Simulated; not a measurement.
# Metal on semiconductor: Si/CdCl2/Ca, part 3 of 3

Aim: where the metal's Fermi level sits in the semiconductor's gap in Si/CdCl2/Ca, and what the stack passes. The semiconductor is Si diamond(111), undoped, with its far face capped by hydrogen, and the metal is Ca fcc(111), with CdCl2 1T layers between them (two layers in the relaxed core). After relaxation the nearest pair at the metal is Ca–Cl at 2.80 Å, along the normal. The common net has a side of 3.86 Å, which strains the semiconductor by -0.2 %, the layer between by +0.0 % and the metal by -1.1 %, against typed lattice constants near PBE's. The first steps treat the bulk crystals alone.

PBE+D3(BJ) DFT, plane waves, PAW files (the session's first sound run).

So far. Step 7 (The contact's transmission, atomic planes in the …): The semiconductor's channels close between -0.25 and +0.30 eV. In the worse lead the potential repeats within 7.5 meV, which the program lets pass. At one or more of this run's solves the program warned of density in the dipole ramp over its bound, where dipole, forces and levels can be off. Step 9 (The first cell with another functional): The semiconductor's channels close between -0.20 and +0.30 eV.

## (10) A check of the settings

This step: PBE DFT, plane waves, PAW files; ballistic transmission by layer matching between semi-infinite leads; changed: scf.occupations.method = "gaussian", scf.occupations.width = 0.001, hamiltonian.xc = "rpbe".

This run repeats an earlier one, its twin (the mis run, 3 atomic planes between the electrodes), with three settings changed (scf.occupations.method, scf.occupations.width, hamiltonian.xc; files written aside). It is meant to test how much rests on the smearing and how much rests on the functional. Where the input is shown as a difference, that is against the step before, not the twin.

input.yaml

```yaml
crystal:
  lattice:
    - [3.86, 0.0, 0.0]
    - [-1.93, 3.3428580586, 0.0]
    - [0.0, 0.0, 65.966089389]
  atoms:
    - { symbol: Si, position: [0.0, 0.0, 0.1288540836] }
    - { symbol: Si, position: [0.33333333, 0.66666667, 0.1405547962] }
    - { symbol: Si, position: [0.33333333, 0.66666667, 0.1761648186] }
    - { symbol: Si, position: [0.66666667, 0.33333333, 0.1878655312] }
    - { symbol: Si, position: [0.66666667, 0.33333333, 0.2234755536] }
    - { symbol: Si, position: [0.0, 0.0, 0.2351762661] }
    - { symbol: Si, position: [0.0, 0.0, 0.2707862886] }
    - { symbol: Si, position: [0.33333333, 0.66666667, 0.2824870011] }
[... 13 atom lines left out ...]
    - { symbol: Ca, position: [0.33333333, 0.66666667, 0.7991404347] }
    - { symbol: Ca, position: [0.66666667, 0.33333333, 0.8465126535] }
    - { symbol: Ca, position: [0.0, 0.0, 0.8938848723] }
    - { symbol: H, position: [0.0, 0.0, 0.1061151277] }
kpoints:
  mp_grid: { grid: [8, 8, 1] }
scf:
  occupations: { method: gaussian, width: 0.001 }
  max_iter: 150
hamiltonian:
  xc: rpbe
efield:
  axis: 3
  dipole_correction: true
output:
  transmission:
    kmesh: [12, 12]
    e_range: [-2.5, 2.5]
    de: 0.05
    leads: [[4, 6], [20, 21]]
  dos: { projected: true, e_range: [-6, 5], de: 0.05 }
  write_potential: true
  write_density: true
  volumetric_format: npy
```

Command:

```bash
$ dft run input.yaml --threads 4 --pin off --max-ram 12288MiB --backend cpu --events-out ev --progress --plain --runs-dir out
```

Wall time 5.8 min (4 threads of Arm Neoverse V1, shared host); peak memory 2.6 GiB.

Numbers from this step:

```yaml
free_energy: -34504.2189 eV
fermi_energy: 4.145 eV
potential_step_in_the_lower_lead: 2.6 meV
potential_step_in_the_upper_lead: 24.2 meV
```

One spin. Table of transmission, zone mean by energy, zero at the Fermi level:

| energy (eV) | transmission, zone mean |
| --- | --- |
| -2.50 | 0.00224 |
| -2.35 | 0.00234 |
| -2.25 | 0.00242 |
| -2.10 | 0.00242 |
| -1.95 | 0.00267 |
| -1.80 | 0.00273 |
| -1.70 | 0.00283 |
| -1.55 | 0.00309 |
| -1.40 | 0.00336 |
| -1.30 | 0.00361 |
| -1.15 | 0.00412 |
| -1.05 | 0.00430 |
| -1.00 | 0.00388 |
| -0.90 | 0.00418 |
| -0.75 | 0.00197 |
| -0.60 | 2.3e-4 |
| -0.45 | 0 |
| -0.35 | 0 |
| -0.20 | 0 |
| -0.05 | 0 |
| 0.00 | 0 |
| 0.05 | 0 |
| 0.20 | 0 |
| 0.35 | 0 |
| 0.45 | 3.4e-4 |
| 0.60 | 7.8e-4 |
| 0.75 | 1.3e-4 |
| 0.90 | 0.00148 |
| 1.00 | 0.00324 |
| 1.15 | 0.0132 |
| 1.30 | 0.0288 |
| 1.40 | 0.0530 |
| 1.55 | 0.0122 |
| 1.70 | 0.00583 |
| 1.80 | 0.00481 |
| 1.95 | 0.00365 |
| 2.10 | 0.00608 |
| 2.25 | 0.00600 |
| 2.35 | 0.00475 |
| 2.50 | 0.00804 |

One spin. Open channels, zone mean against energy, zero at the Fermi level:

| energy (eV) | lower lead | upper lead |
| --- | --- | --- |
| -2.50 | 1.59 | 0.382 |
| -2.35 | 1.76 | 0.424 |
| -2.25 | 1.63 | 0.424 |
| -2.10 | 1.59 | 0.507 |
| -1.95 | 1.55 | 0.590 |
| -1.80 | 1.30 | 0.590 |
| -1.70 | 1.34 | 0.590 |
| -1.55 | 1.30 | 0.632 |
| -1.40 | 0.979 | 0.757 |
| -1.30 | 0.854 | 0.757 |
| -1.15 | 0.604 | 0.840 |
| -1.00 | 0.562 | 0.840 |
| -0.90 | 0.354 | 0.854 |
| -0.75 | 0.312 | 0.896 |
| -0.60 | 0.146 | 0.938 |
| -0.45 | 0.146 | 0.833 |
| -0.35 | 0.0625 | 0.833 |
| -0.20 | 0 | 0.625 |
| -0.05 | 0 | 0.903 |
| 0.00 | 0 | 1.11 |
| 0.05 | 0 | 1.07 |
| 0.20 | 0 | 0.736 |
| 0.35 | 0 | 0.861 |
| 0.45 | 0.0417 | 1.07 |
| 0.60 | 0.125 | 1.19 |
| 0.75 | 0.292 | 1.22 |
| 0.90 | 0.458 | 1.26 |
| 1.00 | 0.583 | 1.34 |
| 1.15 | 0.75 | 1.32 |
| 1.30 | 0.840 | 1.15 |
| 1.40 | 1.03 | 1.15 |
| 1.55 | 1.32 | 1.15 |
| 1.70 | 1.49 | 0.944 |
| 1.80 | 1.69 | 0.861 |
| 1.95 | 1.99 | 0.903 |
| 2.10 | 2.15 | 0.694 |
| 2.25 | 2.36 | 0.611 |
| 2.35 | 2.47 | 0.479 |
| 2.50 | 1.95 | 0.597 |

Projected DOS an atom over height of the atomic layer and energy from the Fermi level. Layers: H Si Si Si Si Si Si Si Si Si Si Si Si Cl Cd Cl Ca Ca Ca Ca Ca Ca Ca Ca Ca; projections on atoms miss part of the total, and the computed bands can run out at the top of the range; a column is the mean of 2 neighbouring layers, the last of those left over.

Ten even steps from '_' (0.00 states/eV) to '@' (1.85 states/eV), each cell a mean:
```
__........________________
____________....__________
____________::==__________
____________--::..________
____________++..::::::::::
________________::::::::--
__........______----------
__..........____----------
..::::::::::..__..::..::::
..--------::..__::::::..::
..----::----..__::::::::::
..--::----==..__..........
::==========..__..........
..----::----..____..__..__
::::--------..____________
::::::------..____________
----::--::::--..__________
........____@@==__________
____________@@**__________
____..____..==++__________
__________..++%%__________
__________..==**__________
```
Columns: height of the atomic layer (Å) from 7.75 to 59.0 (not evenly spaced); rows upwards: energy from the Fermi level (eV) from -6 to 1.2.

At one or more of this run's solves the program warned of density in the dipole ramp over its bound, where dipole, forces and levels can be off.

## (11) What came out

```json
{
  "valence edge of the semiconductor lead against the Fermi level, 3 planes": "-0.20 eV",
  "conduction edge of the semiconductor lead against the Fermi level, 3 planes": "+0.35 eV",
  "valence edge of the semiconductor lead against the Fermi level, 6 planes": "-0.25 eV",
  "conduction edge of the semiconductor lead against the Fermi level, 6 planes": "+0.30 eV",
  "valence edge of the semiconductor lead against the Fermi level, 9 planes": "-0.25 eV",
  "conduction edge of the semiconductor lead against the Fermi level, 9 planes": "+0.30 eV",
  "valence edge of the semiconductor lead against the Fermi level, PBEsol": "-0.20 eV",
  "conduction edge of the semiconductor lead against the Fermi level, PBEsol": "+0.30 eV"
}
```

**Reading.** The metal's Fermi level lies in the gap of the semiconductor, 0.35 eV under the first conduction channel and 0.20 eV over the last valence one, as read in the lead, away from the contact; bands can bend on the way there. The edges are read from the typed mesh and energy grid, to 0.05 eV at best. Adding 6 atomic planes to the layer under the metal moves the conduction edge by -0.05 eV, about one grid step or less. PBEsol moves the edges to -0.20 and +0.30 eV, 0.50 eV apart on the grid against 0.55 eV. The semiconductor is undoped and only a few nanometres thick, with its far face capped by hydrogen. A semilocal functional narrows gaps, and the two barriers add up to the gap, so their sum is too small. No spin-orbit coupling, phonons, disorder or image charges enter; the interfaces are ordered, one cell wide and lattice-matched by strain. Semilocal gaps are too small, which can bring a band edge of the barrier nearer to the Fermi level than it is.

[Logs are printed without paths, hosts, clocks, repeated set-up lines and the standing remarks that a program may print on its own settings, such as how far it seeks lower states.]

[Hosts, paths, dates, database ids (printed as entryN), source tags and the programs' standing remarks are cut or masked in the printed files.]
